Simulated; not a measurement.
# Phonons of Pd-Rh stack of (111) layers, part 2 of 3

Question: is the lattice of Pd-Rh stack of (111) layers stable, and if so, what are its coupling constant and resistivity?

DFT PBEsol, scalar-relativistic, plane waves, PAW; PAW set soft_1.

So far. Step 3 (Relaxing tightly for phonons): Little changed from the start: no atom moved by 0.005 Å and no cell edge by 0.1 %.

**4. Lattice stability: q 2×2×1, k 8×8×1**

Couplings are defined for a stable lattice alone, so phonons come first.

Contents of input.yaml:

```yaml
crystal:
  lattice:
    - [2.6145336422, -2.8089e-06, 0.0]
    - [-1.3072643886, 2.2642539576, 0.0]
    - [0.0, 0.0, 28.1878614963]
  atoms:
    - { symbol: Pd, position: [0.0, 0.0, 0.1939216519] }
    - { symbol: Rh, position: [0.3333333333, 0.6666666667, 0.2741496844] }
  periodic: [true, true, false]
kpoints:
  mp_grid: { grid: [8, 8, 1] }
hamiltonian:
  xc: pbesol
  pseudopotentials: { kind: paw, paw: { folder: soft_1 }, xc_functional: pbe }
scf:
  occupations: { method: methfessel_paxton, width: 0.2 }
output:
  eigenvalues: true
phonons:
  method: dfpt
  qmesh: [2, 2, 1]
  temperatures: { t_max: 1000, t_step: 50 }
  qpath:
    path:
      - [0.0, 0.0, 0.0]
      - [0.5, 0.0, 0.0]
      - [0.33333333, 0.33333333, 0.0]
      - [0.0, 0.0, 0.0]
    npoints: 10
```

Command:

```bash
dft run input.yaml --threads 4 --pin off --max-ram 12288MiB --backend cpu --events-out ev --progress --plain --runs-dir out
```

Numbers of over 12 decimals in the logs are rounded to 6 here.

Output:

```text
[...]
Crystal: 2 atoms, lattice volume = 166.871 Å³
Basis set: ecut = 420 eV, 3329 PW (Γ), exchange–correlation on 36×36×384 points (8 copies of the dense FFT grid, shifted against one another)
Bands: 22, of which v1, the nominal top of the filled ones, is band 18 counted from 1 (17 counted from 0)
Symmetry: 6 space group operations
k-points: 10 of 64 (time reversal used)
[...]
SCF iter   1: F=—  HF=-13248.238315 eV  |F-HF|=—  |Δ(HF+E_count)|=         —  Δρ=1.17e-1  dr2=1.06e2  ethr=3.10e-3  ⟨swp⟩=12.0  Hψ=1710  notcnv=0
[...]
SCF iter  17: F=-13243.800300 eV  HF=-13243.800300 eV  |F-HF|=3.82e-11  |Δ(HF+E_count)|=  1.76e-10  S|Δr|=    0.00e0  Δρ=1.97e-8  dr2=4.46e-13  ethr=1.00e-12  ⟨swp⟩=8.7  Hψ=1406  notcnv=0
SCF 1 converged in 17 iterations: F = -13243.800300 eV  dr2 = 4.46e-13
[...]
phonons: the bands overlap, so this run is a metal and interpolates without the dipole-dipole term. If the crystal is really an insulator or semiconductor, its LO-TO splitting is missing
NSCF: frozen V_eff on 10 k-points
WARN: eigensolver did not converge (k=0): 1 band(s) unlocked after 2 eigensolves, warm-restarted (20 sweeps on the last) at ethr=1.33e-12 eV (storage-precision floor; scheduled 1.00e-12 eV) (lowest unlocked band 21, counted from 0; max residual 1.88e-4 eV among the unlocked bands, 1.88e-4 eV over every band; other slots of this pass that fall short are told together in one closing line; warning suppressed until the next SCF loop or pass starts)
WARN: eigensolver did not converge in 7 slots of this pass, the one above among them; of largest residual over every band (k=1): 1 band(s) unlocked (lowest unlocked band 21, counted from 0; max residual 1.58e-3 eV among the unlocked bands, 1.58e-3 eV over every band); of lowest unlocked band (k=0): band 21
[...]
DFPT response loops at q = (0, 0, 0) (fractional): preconditioner auto → none (partly filled bands, converged f_vac=0.776); β = 0.50; Broyden in place of MSR1
[...]
SCF converged after 17 iterations
Stability not checked: this state was not tested for a lower state beside it, because cold or Methfessel-Paxton smearing, or corrected tetrahedra, fill the levels in a way that the test cannot read (fill_not_monotonic; see scf.lower_state_search)
Free energy (F): -13243.800300 eV
[...]
Internal energy: -13243.791722 eV  (E = F + TS)
E sigma→0 (E₀):  -13243.798156 eV
Entropy (-TS):   -0.008578 eV (-4.289 meV/atom)
Fermi energy:    -5.257292 eV
[...]
--- Band table (eV; the first three rows and the last of 10) ---
  k-point 0: bands = [... 14 lower, -7.7633, -6.3500, -6.1338, -6.1338, -4.9967, -4.9967, -4.3185, -0.2173]
  k-point 1: bands = [... 14 lower, -7.3523, -7.1119, -6.2916, -6.2473, -5.1990, -5.0364, -2.7226, 0.2321]
  k-point 2: bands = [... 14 lower, -6.9703, -6.7532, -6.6901, -5.9093, -5.1425, -4.1058, -0.6263, 1.5451]
  k-point 9: bands = [... 14 lower, -7.2676, -6.3478, -5.7317, -5.2712, 1.1911, 1.9588, 3.7756, 4.0873]
--- Phonons (Γ-DFPT): 4 representative perturbations + reference (Σ response iterations 25) ---
  ASR residual: 2.828e-5 → 0.000e0 eV/Å²; symmetrization residual: 5.004e-5 eV/Å²
  ASR residual per site (eV/Å²): 1.42e-5 2.83e-5
  Γ frequencies (cm⁻¹): 0.00 0.00 0.00 75.38 75.38 186.92
--- Phonons (arbitrary-q DFPT): 2 irreducible q on the 2×2×1 mesh ---
  q = [0.0000, 0.0000, 0.0000] (star 1, of the zone-centre solve; hermiticity 1.49e-5, symmetrization 3.28e-6): -0.00 -0.00 0.00 75.38 75.38 186.92
  q = [0.0000, -0.5000, 0.0000] (star 3, 6 solved perturbations in 178 linear systems a pass and spin channel, the states on 34 of 64 k-point pairs; hermiticity 3.32e-6, symmetrization 3.55e-7): 64.98 120.51 149.64 182.69 226.99 268.03
  sum rule: each row above includes the acoustic sum rule's correction from the zone centre's row sums; it moved no ω² by more than (0.27 cm⁻¹)²
  mesh force constants: q→R imaginary residual 9.92e-18; ASR residual 2.828e-5 → 0.000e0 eV/Å²; symmetrization residual 1.243e-14 eV/Å²
  interpolated dispersion: 31 rows × 6 modes
  density of states and harmonic sums: on the 28×28×1 q-mesh, interpolated from the force constants of a 2×2×1 supercell (no non-analytic term)
  largest difference from the sums on the solved wave vectors: F 1.19e-1 eV, S 1.70e-4 and C_V 5.11e-5 eV/K
  zero-point energy: 0.055350 eV/cell   skipped modes (ω ≤ 0): 17, of them read as no rigid motion or as one in doubt: 14 (1.531e-1 modes/cell left out, lowest -16.99 cm⁻¹)   left out of the sums: 2.61e-2 of the cell's modes: C_V's classical limit lies that fraction below 3 k_B per atom; for a crystal, a wire or a layer, F and S can be off by more, and a phonons.interpolated_qmesh denser along its periods is the remedy for the sampling
```

Run time: 38 s. Hardware: 4 threads of Arm Neoverse V2, shared host; peak memory 0.77 GiB; 2.4 min of CPU time.

This step gave:

- share of imaginary modes in the plain interpolation between solved wavevectors: 0.0227
- highest frequency, solved or plainly interpolated: 268.0 cm⁻¹

Solved on the 2×2×1 mesh alone; all other wavevectors are interpolated. Phonon branches along the path, in cm⁻¹:

| point | branch 1 | branch 2 | branch 3 | branch 4 | branch 5 | branch 6 |
| --- | --- | --- | --- | --- | --- | --- |
| Γ | 0 | 0 | 0 | 75 | 75 | 187 |
| halfway | 20 | 106 | 140 | 148 | 175 | 196 |
| M | 65 | 120 | 150 | 183 | 227 | 268 |
| halfway | 71 | 112 | 173 | 203 | 223 | 261 |
| K | 87 | 95 | 202 | 211 | 239 | 241 |
| halfway | 28 | 129 | 141 | 162 | 183 | 209 |
| Γ | 0 | 0 | 0 | 75 | 75 | 187 |

The phonon branches as a text plot (rows in cm⁻¹):

```
    262 |                 ***********
    250 |               **           ****  ****
    238 |             **                ***    ***
    226 |                 **************   **     **
    215 |           **  **          **************  **
    203 |             **           *    ***  **   **
    191 |***      ****         ****  ***   **  ***           ****
    179 |   ********    *******    **        **   ***********
    167 |       **    **          *            ***  *****
    155 |           **      ******                **  ***
    143 |         **********                        **   **
    131 |     ****    ****                     **********
    120 |       **  **    *********          **          ****
    108 |   ****  **               ***     **         *****
     96 |   **                        *****                **
     84 | **    **                    *******            *******
     72 |*  ****                ******       **                 *
     60 |                 ******               ***         **
     48 |   **        ****                                   ***
     36 | **        **                            **
     25 | **      **                                **       ***
     13 |                                             ***
      1 |*                                                      *
    -11 | ********                                       *******
         Γ                   M           K                      Γ
```

Lowest modes at the softest wavevector of the mesh. Modes at q = (0.000, 0.500, 0.000), with each element's share of the kinetic energy:

| mode | frequency (cm⁻¹) | Pd % | Rh % |
| --- | --- | --- | --- |
| 1 | 65.0 | 43 | 57 |
| 2 | 120.5 | 54 | 46 |
| 3 | 149.6 | 34 | 66 |
| 4 | 182.7 | 66 | 34 |
| 5 | 227.0 | 4 | 96 |
| 6 | 268.0 | 99 | 1 |

Displacements in mode 1 (65.0 cm⁻¹), the largest set to 1, in the home cell:
```
Pd1  0.00 -0.05  0.86
Rh2  0.00  0.12 -1.00
```

Displacements in mode 6 (268.0 cm⁻¹), the largest set to 1, in the home cell:
```
Pd1  0.00  1.00 -0.03
Rh2  0.00 -0.09 -0.08
```

Among the solved wavevectors the lowest mode, translations apart, is 65 cm⁻¹, so these are real on this k mesh.

**5. Phonons: q 3×3×1, k 9×9×1**

The interpolated branches dip below zero between the solved wavevectors, so the phonons are repeated with another q and k mesh.

input.yaml, as its differences from that of step 4:

```diff
@@ -10,3 +10,3 @@
 kpoints:
-  mp_grid: { grid: [8, 8, 1] }
+  mp_grid: { grid: [9, 9, 1] }
 hamiltonian:
@@ -20,3 +20,3 @@
   method: dfpt
-  qmesh: [2, 2, 1]
+  qmesh: [3, 3, 1]
   temperatures: { t_max: 1000, t_step: 50 }
```

Output:

```text
[...]
Crystal: 2 atoms, lattice volume = 166.871 Å³
Basis set: ecut = 420 eV, 3329 PW (Γ), exchange–correlation on 36×36×384 points (8 copies of the dense FFT grid, shifted against one another)
Bands: 22, of which v1, the nominal top of the filled ones, is band 18 counted from 1 (17 counted from 0)
Symmetry: 6 space group operations
k-points: 12 of 81 (time reversal used)
[...]
SCF iter   1: F=—  HF=-13248.274625 eV  |F-HF|=—  |Δ(HF+E_count)|=         —  Δρ=1.18e-1  dr2=1.07e2  ethr=3.10e-3  ⟨swp⟩=12.2  Hψ=2110  notcnv=0
[...]
SCF iter  16: F=-13243.804617 eV  HF=-13243.804617 eV  |F-HF|=2.51e-10  |Δ(HF+E_count)|=  2.84e-10  S|Δr|=    0.00e0  Δρ=3.78e-8  dr2=4.28e-12  ethr=1.00e-12  ⟨swp⟩=17.9  Hψ=2308  notcnv=0
SCF 1 converged in 16 iterations: F = -13243.804617 eV  dr2 = 4.28e-12
[...]
SCF converged after 16 iterations
[...]
Free energy (F): -13243.804617 eV
[...]
Internal energy: -13243.798038 eV  (E = F + TS)
E sigma→0 (E₀):  -13243.802973 eV
Entropy (-TS):   -0.006579 eV (-3.290 meV/atom)
Fermi energy:    -5.325757 eV
[...]
--- Band table (eV; the first three rows and the last of 12) ---
  k-point 0: bands = [... 14 lower, -7.9629, -6.4246, -6.2866, -6.2866, -5.1113, -5.1113, -4.3811, -0.2056]
  k-point 1: bands = [... 14 lower, -7.6322, -7.1444, -6.3817, -6.2898, -5.3864, -5.1446, -3.0210, 0.1442]
  k-point 2: bands = [... 14 lower, -7.3326, -6.9703, -6.8647, -6.3184, -5.2380, -4.4791, -1.1827, 1.1744]
  k-point 11: bands = [... 14 lower, -7.9181, -6.6740, -5.9374, -5.4588, 2.5931, 2.6049, 2.8204, 4.5766]
[...]
ASR residual: 4.570e-5 → 0.000e0 eV/Å²; symmetrization residual: 2.985e-5 eV/Å²
  ASR residual per site (eV/Å²): 1.89e-5 4.57e-5
  Γ frequencies (cm⁻¹): 0.00 0.00 0.00 71.23 71.23 184.08
--- Phonons (arbitrary-q DFPT): 3 irreducible q on the 3×3×1 mesh ---
[...]
interpolated dispersion: 31 rows × 6 modes
[...]
```

Run time: 92 s. Hardware: 4 threads; peak memory 1 GiB; 5.9 min of CPU time.

Numbers from this step:

| Property | Result |
| --- | --- |
| share of imaginary modes in the plain interpolation between solved wavevectors | 0.0204 |
| highest frequency, solved or plainly interpolated | 268.4 cm⁻¹ |

Solved on the 3×3×1 mesh alone; all other wavevectors are interpolated. Phonon branches along the path, in cm⁻¹:

| point | branch 1 | branch 2 | branch 3 | branch 4 | branch 5 | branch 6 |
| --- | --- | --- | --- | --- | --- | --- |
| Γ | 0 | 0 | 0 | 71 | 71 | 184 |
| halfway | 27 | 103 | 131 | 137 | 173 | 204 |
| M | 74 | 120 | 130 | 166 | 208 | 268 |
| halfway | 85 | 119 | 138 | 185 | 196 | 257 |
| K | 101 | 112 | 159 | 165 | 227 | 231 |
| halfway | 40 | 117 | 134 | 153 | 177 | 215 |
| Γ | 0 | 0 | 0 | 71 | 71 | 184 |

The phonon branches as a text plot (rows in cm⁻¹):

```
    262 |               ************
    251 |                           **
    239 |             **              ***  *******
    227 |           **                  ***       **
    215 |                             **   **       **
    204 |         **    *********** **       **
    192 |       **    **           *           ***    ***
    180 |*******    **            ****       *********   ********
    168 |         **      ********    *******     **  ***
    156 |       **    ****              *****       **
    144 |           **              ****     *****       **
    133 |     **  **  **************              *******
    121 |       **    ****************     ****************
    109 |   ****    **                *****           *******
     97 |     **  **                 ********              **
     86 | ****  **                ***        **          *******
     74 |*******          ********             ***           ****
     62 |               **                        **       **
     50 |   **        **                                     ***
     38 | **        **                              **
     27 | **      **                                  ***    ***
     15 |       **
      3 |*                                                      *
     -9 | ******                                         *******
         Γ                   M           K                      Γ
```

Lowest modes at the softest wavevector of the mesh. Modes at q = (0.000, 0.333, 0.000), with each element's share of the kinetic energy:

| mode | frequency (cm⁻¹) | Pd % | Rh % |
| --- | --- | --- | --- |
| 1 | 49.2 | 48 | 52 |
| 2 | 115.3 | 10 | 90 |
| 3 | 139.2 | 41 | 59 |
| 4 | 150.1 | 90 | 10 |
| 5 | 191.5 | 15 | 85 |
| 6 | 238.1 | 95 | 5 |

Displacements in mode 1 (49.2 cm⁻¹), the largest set to 1, in the home cell (x, y, z of the real part, then of the imaginary part):
```
Pd1  0.00 -0.08  0.54  0.00 -0.02  0.79
Rh2  0.00  0.18 -0.85  0.00  0.07  0.52
```

Displacements in mode 2 (115.3 cm⁻¹), the largest set to 1, in the home cell (x, y, z of the real part, then of the imaginary part):
```
Pd1 -0.21  0.00  0.00 -0.25  0.00  0.00
Rh2  1.00  0.00  0.00 -0.05  0.00  0.00
```

The modes has structure finer than the step of the table below, so its rows give means over 10 cm⁻¹, whole bins alone (the curve runs from -24.4 to 286 cm⁻¹). Peaks (cm⁻¹: height): Pd 63.4: 0.0116, 73.1: 0.0146, 118.0: 0.0163, 137.5: 0.0330, 164.8: 0.0223, 182.4: 0.0272, 244.9: 0.0262; Rh 73.1: 0.0163, 120.0: 0.0739, 137.5: 0.0487, 182.4: 0.0326.

Phonopy on the run's constants, 21x21x1 mesh, Gaussian sigma 2.2 cm⁻¹. Modes against wavenumber; means over each step; values in 1/cm⁻¹/cell:

| wavenumber (cm⁻¹) | Pd | Rh |
| --- | --- | --- |
| -10 | 0.00470 | 0.00468 |
| 0 | 5.9e-4 | 5.8e-4 |
| 10 | 0.00151 | 0.00151 |
| 20 | 0.00288 | 0.00292 |
| 30 | 0.00382 | 0.00395 |
| 40 | 0.00513 | 0.00546 |
| 50 | 0.00517 | 0.00557 |
| 60 | 0.00683 | 0.00791 |
| 70 | 0.00995 | 0.0115 |
| 80 | 0.0105 | 0.0121 |
| 90 | 0.00792 | 0.00938 |
| 100 | 0.00746 | 0.0100 |
| 110 | 0.00528 | 0.0168 |
| 120 | 0.0131 | 0.0549 |
| 130 | 0.0168 | 0.0243 |
| 140 | 0.0235 | 0.0339 |
| 150 | 0.0109 | 0.00800 |
| 160 | 0.0176 | 0.00399 |
| 170 | 0.0193 | 0.00793 |
| 180 | 0.0202 | 0.0234 |
| 190 | 0.0135 | 0.0226 |
| 200 | 0.0126 | 0.0193 |
| 210 | 0.00821 | 0.00508 |
| 220 | 0.00753 | 5.5e-4 |
| 230 | 0.00784 | 4.4e-4 |
| 240 | 0.0169 | 6.3e-4 |
| 250 | 0.0197 | 6.1e-4 |
| 260 | 0.0145 | 4.1e-4 |
| 270 | 0.00482 | 1.3e-4 |
| 280 | 3.9e-6 | 0 |

No LO-TO term; unit eigenvectors of the mass-weighted matrix. Modes at Γ, with each element's share of the kinetic energy:

| mode | frequency (cm⁻¹) | symmetry | Pd % | Rh % |
| --- | --- | --- | --- | --- |
| 1 | 0.0 | unnamed | 51 | 49 |
| 2 | 0.0 | unnamed | 51 | 49 |
| 3 | 0.0 | unnamed | 51 | 49 |
| 4 | 71.2 | E | 49 | 51 |
| 5 | 71.2 | E | 49 | 51 |
| 6 | 184.1 | A1 | 49 | 51 |

Displacements in mode 4 (71.2 cm⁻¹), the largest set to 1:
```
Pd1 -0.81 -0.97  0.00
Rh2  0.84  1.00  0.00
```

Displacements in mode 6 (184.1 cm⁻¹), the largest set to 1:
```
Pd1  0.00  0.00 -0.97
Rh2  0.00  0.00  1.00
```

Among the solved wavevectors the lowest mode, translations apart, is 49.2 cm⁻¹, so these are real on this k mesh.

(Continued in part 3 of 3.)

[Logs are printed without paths, hosts, clocks, repeated set-up lines and the standing remarks that a program may print on its own settings, such as how far it seeks lower states.]

[Hosts, paths, dates, database ids (printed as entryN), source tags and the programs' standing remarks are cut or masked in the printed files.]
